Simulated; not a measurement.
# Simulated STM of Al(533), part 2 of 3

Wanted: filled- and empty-state images of Al(533).

Plane-wave DFT, LDA, built-in PAW (the session's first sound run).

So far, work function, upper face (eV): step 2 (relaxation) 4.29.

## 3. Band densities for the images

This step: plane-wave DFT, LDA, built-in PAW; Tersoff-Hamann images.

In the Tersoff-Hamann model the current follows the density of the states between the Fermi level and the bias, at the tip's place. That density is a faint tail, so the mesh is dense, empty bands are added and converged tightly, and narrow windows give the spectrum.

Contents of input.yaml:

```yaml
crystal:
  lattice:
    - [2.86378246, 0.0, 0.0]
    - [-1.43189123, 9.38953873, 0.0]
    - [0.0, 0.0, 23.1761920985]
  atoms:
    - { symbol: Al, position: [0.11627907, 0.23255814, 0.366755676] }
    - { symbol: Al, position: [0.488372095, 0.97674419, 0.3934045408] }
    - { symbol: Al, position: [0.860465115, 0.72093023, 0.4200534056] }
    - { symbol: Al, position: [0.2337076117, 0.4647813112, 0.4424596386] }
    - { symbol: Al, position: [0.6042388657, 0.206977361, 0.4716893055] }
    - { symbol: Al, position: [0.9734047742, 0.9493009231, 0.4972988777] }
    - { symbol: Al, position: [0.3417160921, 0.6901436728, 0.5230043384] }
    - { symbol: Al, position: [0.7122996146, 0.4324077515, 0.5529907392] }
    - { symbol: Al, position: [0.0858545325, 0.1759870002, 0.5759902959] }
    - { symbol: Al, position: [0.456567257, 0.9187375988, 0.6008962362] }
    - { symbol: Al, position: [0.8310872838, 0.6690355641, 0.626989818] }
kpoints:
  mp_grid: { grid: [22, 8, 1] }
hamiltonian:
  xc: lda
scf:
  occupations: { method: fermi_dirac, width: 0.05 }
  convergence: { dr2_threshold: 1.0e-09 }
  n_extra_bands: 23
efield:
  axis: 3
  dipole_correction: true
  ramp_position: 0.97
  ramp_width: 0.06
output:
  band_densities:
    - { e_range: [-0.1, 0] }
    - { e_range: [-0.5, 0] }
    - { e_range: [-1.0, 0] }
    - { e_range: [0, 0.1] }
    - { e_range: [0, 0.5] }
    - { e_range: [0, 1.0] }
    - { e_range: [-2.0, -1.8] }
    - { e_range: [-1.8, -1.6] }
    - { e_range: [-1.6, -1.4] }
    - { e_range: [-1.4, -1.2] }
    - { e_range: [-1.2, -1.0] }
    - { e_range: [-1.0, -0.8] }
    - { e_range: [-0.8, -0.6] }
    - { e_range: [-0.6, -0.4] }
    - { e_range: [-0.4, -0.2] }
    - { e_range: [-0.2, 0.0] }
    - { e_range: [0.0, 0.2] }
    - { e_range: [0.2, 0.4] }
    - { e_range: [0.4, 0.6] }
    - { e_range: [0.6, 0.8] }
    - { e_range: [0.8, 1.0] }
    - { e_range: [1.0, 1.2] }
    - { e_range: [1.2, 1.4] }
    - { e_range: [1.4, 1.6] }
    - { e_range: [1.6, 1.8] }
    - { e_range: [1.8, 2.0] }
  band_residual_tolerance: 0.0001
  dos: { projected: true, e_range: [-5, 4] }
  write_potential: true
  write_density: true
  volumetric_format: npy
```

Run with:

```sh
$ dft run input.yaml --threads 2 --pin off --max-ram 3072MiB --backend cpu --events-out ev --progress --plain --runs-dir out
```

Numbers of over 12 decimals in the logs are rounded to 6 here.

The log of the run:

```text
[...]
Crystal: 11 atoms, lattice volume = 623.198 Å³
Basis set: ecut = 420 eV, 12159 PW (Γ)
Bands: 40, of which v1, the nominal top of the filled ones, is band 17 counted from 1 (16 counted from 0)
Symmetry: 1 space group operations
[...]
k-points: 90 of 176 (time reversal used)
[...]
SCF iter   1: F=—  HF=-5638.016703 eV  |F-HF|=—  |Δ(HF+E_count)|=         —  Δρ=2.12e-3  dr2=7.75e-2  ethr=1.77e-3  p=-0.001 e·Å  D=-1.63e-4 V/Å  ΔV_dip=0.00 eV  dr2_dipole=6.37e-6  V_vac-E_F(+/−)=4.29/4.29 eV  ⟨swp⟩=8.5  Hψ=21585  notcnv=0  defer=729
[...]
SCF iter   7: F=-5638.002115 eV  HF=-5638.002115 eV  |F-HF|=2.67e-9  |Δ(HF+E_count)|=   1.68e-8  Δρ=3.01e-7  dr2=8.13e-10  ethr=3.03e-12  p=-0.001 e·Å  D=-1.62e-4 V/Å  ΔV_dip=0.00 eV  dr2_dipole=5.89e-13  V_vac-E_F(+/−)=4.30/4.29 eV  ⟨swp⟩=28.7  Hψ=35101  notcnv=0
SCF 1 converged in 7 iterations: F = -5638.002115 eV  dr2 = 8.13e-10
[...]
SCF converged after 7 iterations
Free energy (F): -5638.002115 eV
[...]
Internal energy: -5637.970349 eV  (E = F + TS)
E sigma→0 (E₀):  -5637.986232 eV
Entropy (-TS):   -0.031766 eV (-2.888 meV/atom)
Fermi energy:    -0.742386 eV
Dipole field:    D = -0.000163 V/Å  (p = -0.000561 e·Å, saw-weighted, corrected)
Work function:   Φ+ = 4.2954 eV   Φ− = 4.2917 eV
[...]
--- Band table (eV; the first three rows and the last of 90) ---
  k-point 0: bands = [... 13 lower, -2.4721, -2.3682, -1.8955, 0.0413, 0.0797, 0.3095, 0.8801, 1.2825, ... 19 higher]
  k-point 1: bands = [... 13 lower, -2.6953, -1.9247, -1.6946, -0.4851, 0.2174, 0.5140, 1.0019, 1.3667, ... 19 higher]
  k-point 2: bands = [... 13 lower, -2.7497, -1.7875, -1.0361, -0.9291, 0.1466, 0.6440, 0.8899, 1.3998, ... 19 higher]
  k-point 89: bands = [... 13 lower, -2.1610, -1.6694, -1.5964, -1.3420, -1.2679, -0.0526, 0.1401, 0.2591, ... 19 higher]
--- Band densities, each state counted as filled ---
  window                                       electrons  max residual (eV)  cut levels
  e_range: [-0.1, 0]                            0.295455             7.7e-6           0
  e_range: [-0.5, 0]                            2.500000             7.7e-6           0
  e_range: [-1, 0]                              4.920455             7.7e-6           0
  e_range: [0, 0.1]                             0.318182             1.8e-5           0
  e_range: [0, 0.5]                             2.659091             4.8e-5           0
  e_range: [0, 1]                               5.011364             4.8e-5           0
  e_range: [-2, -1.8]                           0.943182             5.9e-6           0
  e_range: [-1.8, -1.6]                         0.977273             5.4e-6           0
  e_range: [-1.6, -1.4]                         0.818182             6.0e-6           0
  e_range: [-1.4, -1.2]                         1.147727             6.4e-6           0
  e_range: [-1.2, -1]                           0.965909             6.2e-6           0
  e_range: [-1, -0.8]                           0.909091             6.3e-6           0
  e_range: [-0.8, -0.6]                         0.795455             5.7e-6           0
  e_range: [-0.6, -0.4]                         1.215909             6.4e-6           0
  e_range: [-0.4, -0.2]                         1.204545             6.2e-6           0
  e_range: [-0.2, 0]                            0.795455             7.7e-6           0
  e_range: [0, 0.2]                             1.000000             4.6e-5           0
  e_range: [0.2, 0.4]                           1.000000             3.9e-5           0
  e_range: [0.4, 0.6]                           0.909091             4.8e-5           0
  e_range: [0.6, 0.8]                           0.772727             3.4e-5           0
  e_range: [0.8, 1]                             1.329545             3.3e-5           0
  e_range: [1, 1.2]                             1.125000             2.8e-5           0
  e_range: [1.2, 1.4]                           1.136364             3.4e-5           0
  e_range: [1.4, 1.6]                           1.159091             3.2e-5           0
  e_range: [1.6, 1.8]                           1.579545             3.5e-5           0
  e_range: [1.8, 2]                             1.079545             3.3e-5           0
```

Wall time 4.7 min (2 threads of Arm Neoverse N1, shared host); peak memory 2.5 GiB.

Reading the cycles: dr2 is the Hartree energy of the density residual (eV), the measure of convergence; HF is the Harris–Foulkes estimate of the energy, which meets the free energy F at convergence.

Numbers from this step:

| Property | Result |
| --- | --- |
| energy at zero smearing | -5637.9862 eV |
| work function, upper face | 4.295 eV |
| dipole along the normal | -5.61e-4 e·Å |
| decay constant at -0.1 V | 1.239 Å⁻¹ |
| decay constant at -0.5 V | 1.203 Å⁻¹ |
| decay constant at -1 V | 1.226 Å⁻¹ |
| decay constant at +0.1 V | 1.185 Å⁻¹ |
| decay constant at +0.5 V | 1.193 Å⁻¹ |
| decay constant at +1 V | 1.038 Å⁻¹ |

Tip height over the top atom over a1 and a2. Constant current at the density 7.519e-05 e/Å^3, sample bias +0.5 V.

Values in Å, 12 rows by 16 columns, each cell a mean:
```
2.63 2.64 2.65 2.67 2.69 2.70 2.71 2.72 2.72 2.71 2.70 2.69 2.67 2.65 2.64 2.63
2.82 2.82 2.82 2.83 2.83 2.83 2.83 2.83 2.83 2.83 2.83 2.83 2.83 2.82 2.82 2.82
3.15 3.14 3.13 3.12 3.10 3.10 3.09 3.09 3.10 3.11 3.12 3.14 3.15 3.15 3.16 3.16
3.40 3.39 3.38 3.36 3.35 3.35 3.35 3.35 3.36 3.38 3.39 3.40 3.41 3.41 3.41 3.41
3.45 3.44 3.42 3.41 3.41 3.41 3.41 3.42 3.43 3.44 3.45 3.46 3.47 3.47 3.47 3.46
3.28 3.27 3.25 3.25 3.24 3.24 3.25 3.26 3.27 3.29 3.30 3.30 3.31 3.31 3.30 3.29
2.83 2.82 2.81 2.80 2.80 2.81 2.82 2.83 2.85 2.87 2.88 2.88 2.88 2.87 2.86 2.85
2.26 2.25 2.25 2.25 2.25 2.25 2.26 2.27 2.28 2.28 2.29 2.29 2.29 2.28 2.28 2.27
2.07 2.08 2.08 2.08 2.07 2.05 2.03 2.02 2.00 1.98 1.98 1.99 2.00 2.02 2.04 2.06
2.15 2.15 2.15 2.15 2.13 2.12 2.10 2.09 2.07 2.07 2.07 2.08 2.09 2.11 2.12 2.14
2.30 2.30 2.30 2.31 2.32 2.32 2.33 2.33 2.34 2.34 2.33 2.33 2.32 2.31 2.31 2.30
2.51 2.52 2.53 2.54 2.57 2.58 2.60 2.61 2.61 2.61 2.60 2.58 2.56 2.54 2.53 2.52
```
Columns: a1 from 0 to 0.95; rows upwards: a2 from 0 to 0.984.

Tip height over the top atom over a1 and a2. Constant current at the density 1.067e-05 e/Å^3, sample bias +1 V.

Ten even steps from '0' (3.94 Å) to '9' (4.78 Å):
```
77777777777777777777
88888888888888888888
88888888888888888888
99999999999999999999
99999999999999999999
99999999999999999999
99999999999999999999
99999999999999999999
88888888888888888888
77777777777777777777
55555555555555555555
33333333333333333333
11111111111111111111
00000000000000000000
00000000000000000000
00000000000000000000
11111111111111111111
22222222222222222222
33333333333333333333
55555555555555555555
66666666666666666666
66677777777777777766
```
Columns: a1 from 0 to 0.95; rows upwards: a2 from 0 to 0.984.

Tip height over the top atom over a1 and a2. Constant current at the density 7.785e-05 e/Å^3, sample bias -0.5 V.

Values in Å, 12 rows by 16 columns, each cell a mean:
```
2.55 2.55 2.57 2.58 2.60 2.62 2.63 2.63 2.63 2.63 2.62 2.60 2.58 2.57 2.55 2.55
2.73 2.73 2.73 2.73 2.73 2.73 2.73 2.73 2.73 2.73 2.73 2.73 2.73 2.73 2.73 2.73
3.12 3.11 3.10 3.09 3.07 3.06 3.06 3.06 3.07 3.08 3.09 3.11 3.12 3.13 3.13 3.13
3.41 3.40 3.39 3.38 3.37 3.37 3.37 3.37 3.38 3.39 3.40 3.41 3.42 3.42 3.42 3.42
3.47 3.46 3.45 3.44 3.44 3.44 3.44 3.44 3.45 3.46 3.47 3.48 3.49 3.49 3.48 3.48
3.30 3.29 3.28 3.28 3.27 3.27 3.28 3.29 3.30 3.31 3.32 3.32 3.32 3.32 3.32 3.31
2.84 2.82 2.82 2.81 2.81 2.82 2.83 2.84 2.85 2.86 2.87 2.88 2.88 2.87 2.86 2.85
2.20 2.19 2.19 2.18 2.19 2.19 2.20 2.20 2.21 2.22 2.22 2.22 2.22 2.22 2.21 2.20
1.99 1.99 1.99 1.99 1.98 1.97 1.96 1.95 1.93 1.93 1.92 1.93 1.94 1.95 1.96 1.97
2.09 2.09 2.09 2.08 2.08 2.07 2.06 2.05 2.05 2.04 2.04 2.05 2.06 2.06 2.07 2.08
2.26 2.26 2.26 2.27 2.28 2.29 2.30 2.31 2.31 2.31 2.31 2.30 2.29 2.28 2.27 2.26
2.46 2.46 2.47 2.49 2.51 2.53 2.54 2.55 2.55 2.55 2.54 2.53 2.51 2.49 2.47 2.46
```
Columns: a1 from 0 to 0.95; rows upwards: a2 from 0 to 0.984.

Tip height over the top atom over a1 and a2. Constant current at the density 1.442e-04 e/Å^3, sample bias -1 V.

Ten even steps from '0' (1.90 Å) to '9' (3.48 Å):
```
44444444444444444444
44444444555544444444
55555555555555555555
66666666666666666666
77777777777777777777
88888888888888888888
99999999999999999999
99999999999999999999
99999999999999999999
99999999999999999999
88888888888888888888
66666666666677777766
44444444444555555544
22222222222222222222
00000000000000000000
00000000000000000000
00000000000000000000
11111111000000000111
11111111111111111111
22222222222222222222
33333333333333333333
33344444444444444433
```
Columns: a1 from 0 to 0.95; rows upwards: a2 from 0 to 0.984.

Density over a1 and a2. Constant height 4.5 Å over the top atom, sample bias -1 V.

Ten even steps from '0' (0.04 × 1e-5 e/Å³) to '9' (1.03 × 1e-5 e/Å³):
```
00000000000000000000
00000000000000000000
11111111111111111111
22222222222222222222
44444444444444444444
66666666666666666666
88888888888888888888
99999999999999999999
99999999999999999999
88888888888888888888
66666666666666666666
44444444444444444444
22222222222222222222
11111111111111111111
00000000000000000000
00000000000000000000
00000000000000000000
00000000000000000000
00000000000000000000
00000000000000000000
00000000000000000000
00000000000000000000
```
Columns: a1 from 0 to 0.95; rows upwards: a2 from 0 to 0.984.

Local density of states 4 A over the top atom against energy, zero at the Fermi level; values in e/(Å³ eV):

```
energy (eV)  mean over the cell  over Al (atom 11)
      -1.90              8.0e-6             2.3e-5
      -1.70              7.8e-6             2.1e-5
      -1.50              5.5e-6             1.5e-5
      -1.30              7.2e-6             1.8e-5
      -1.10              1.2e-5             3.4e-5
      -0.90              1.1e-5             2.8e-5
      -0.70              8.4e-6             2.4e-5
      -0.50              1.6e-5             4.6e-5
      -0.30              1.9e-5             5.7e-5
      -0.10              9.3e-6             2.8e-5
      -0.05              4.9e-6             1.4e-5
       0.05              1.3e-5             4.0e-5
       0.10              1.4e-5             4.2e-5
       0.30              1.4e-5             4.1e-5
       0.50              1.1e-5             2.5e-5
       0.70              2.7e-5             5.3e-5
       0.90              8.5e-5             1.3e-4
       1.10              6.7e-5             1.1e-4
       1.30              1.1e-4             2.2e-4
       1.50              1.0e-4             1.9e-4
       1.70              1.3e-4             2.7e-4
       1.90              1.1e-4             2.3e-4
```

States from -0.1 to 0 eV. Table of planar mean of the window's density by height over the top atom:

```
height over the top atom (Å)  planar mean of the window's density (e/Å³)
                        1.50                                      1.8e-4
                        1.75                                      1.1e-4
                        2.00                                      6.2e-5
                        2.25                                      3.5e-5
                        2.50                                      1.9e-5
                        2.75                                      1.1e-5
                        3.00                                      5.8e-6
                        3.25                                      3.1e-6
                        3.50                                      1.7e-6
                        3.75                                      9.1e-7
                        4.00                                      4.9e-7
                        4.25                                      2.6e-7
                        4.50                                      1.4e-7
                        4.75                                      7.6e-8
                        5.00                                      4.1e-8
                        5.25                                      2.2e-8
                        5.50                                      1.2e-8
                        5.75                                      6.5e-9
                        6.00                                      3.5e-9
                        6.25                                      1.9e-9
                        6.50                                      1.1e-9
                        6.75                                     5.8e-10
                        7.00                                     3.2e-10
```

Projected DOS per atom over height of the atomic layer and energy from the Fermi level. Layers: Al Al Al Al Al Al Al Al Al Al Al from below.

Ten even steps from '_' (0.252 states/eV) to '@' (0.643 states/eV), each cell a mean:
```
%%%%##**######**##%%%%
%%%%**************%%%%
##**====++==++====**##
##**++==--++====++**##
@@******++**++******@@
@@##%%##++++==##%%##@@
##****++++++++++##**##
####**++==**--++****##
========::..::========
**::::::::..::::::::**
@@****++======++****@@
##====--..::..--==--##
##====----::----====##
++======::..::==++==++
##--====::::..====--**
++**++==::==::==++**++
==--::--......--::--==
--::..--..::..--..::--
..::::--..__..--::::..
____....______....____
....::::..::..::::....
::::..............::::
```
Columns: height of the atomic layer (Å) from 8.5 to 14.5 (not evenly spaced); rows upwards: energy from the Fermi level (eV) from -4.97 to 3.92.

Band density in the ca plane at fractional y = 0.669, with atoms of Al within 0.2 Å of it.

Values in units of 1e-3 Å⁻³, 5 rows by 16 columns, each cell a mean:
```
0.0 0.0 0.0 0.0 0.3 1.7 1.1 0.9 1.1 1.4 0.9 0.7 1.3 0.2 0.0 0.0
0.0 0.0 0.0 0.0 0.3 1.5 1.7 1.3 1.5 1.7 1.1 1.2 1.2 0.1 0.0 0.0
0.0 0.0 0.0 0.0 0.2 1.0 1.8 2.1 1.4 1.7 1.4 1.7 0.8 0.1 0.0 0.0
0.0 0.0 0.0 0.0 0.2 0.9 1.7 2.2 1.2 1.7 1.4 1.6 0.7 0.1 0.0 0.0
0.0 0.0 0.0 0.0 0.2 1.3 1.8 1.5 1.4 1.8 1.3 1.5 1.0 0.1 0.0 0.0
```
Columns run along c (16.0 Å, from fractional 0.15 to 0.84 of the cell), rows up along a (2.9 Å). Atoms in or near the plane, at fractional coordinates: Al at (0.52, 0.34), Al at (0.63, 0.83).

Band density in the ca plane at fractional y = 0.669, with atoms of Al within 0.2 Å of it.

Ten steps, logarithmic in the rise over the least value, from '0' (0.00 × 1e-2 Å⁻³) to '9' (2.33 × 1e-2 Å⁻³), each cell a mean:
```
00000000012356899888888888888766999754210000
00000000012356899888888888888766999754210000
00000000001346899888888889988878998753210000
00000000001346789988899878998889998653210000
00000000001245678888898767998888987653210000
00000000001245678888898667998788887643210000
00000000001346789988899878998889998653210000
00000000001346899988888889988878998753210000
```
Columns run along c (16.0 Å, from fractional 0.15 to 0.84 of the cell), rows up along a (2.9 Å). Atoms in or near the plane, at fractional coordinates: Al at (0.52, 0.34), Al at (0.63, 0.83).

Band density in the ca plane at fractional y = 0.669, with atoms of Al within 0.2 Å of it.

Ten steps, logarithmic in the rise over the least value, from '0' (0.00 × 1e-2 Å⁻³) to '9' (4.44 × 1e-2 Å⁻³), each cell a mean:
```
00000000011356899888888888898767999754210000
00000000011356899878888888898766999754210000
00000000001356899888888889998878998753210000
00000000001346789988898878998889998653210000
00000000001245788888898667998889987653210000
00000000001245788888898667998889987643210000
00000000001346789988899878998889998653210000
00000000001346899888888889998878998753210000
```
Columns run along c (16.0 Å, from fractional 0.15 to 0.84 of the cell), rows up along a (2.9 Å). Atoms in or near the plane, at fractional coordinates: Al at (0.52, 0.34), Al at (0.63, 0.83).

By hand: a state at energy E under a flat barrier decays with κ = 0.512 √(barrier in eV) Å⁻¹. For the window at +0.1 V the mean barrier is 4.30 − (+0.05) = 4.25 eV, so κ = 1.06 Å⁻¹ for states at the zone centre; the fit gives 1.19 Å⁻¹. It is larger, as for states with momentum along the surface, which decay faster.

Over the biases and setpoints the corrugation runs from 0.85 to 1.7 Å.

(Part 2 of 3 ends here.)

[Logs are printed without paths, hosts, clocks, repeated set-up lines and the standing remarks that a program may print on its own settings, such as how far it seeks lower states.]

[Hosts, paths, dates, database ids (printed as entryN), source tags and the programs' standing remarks are cut or masked in the printed files.]
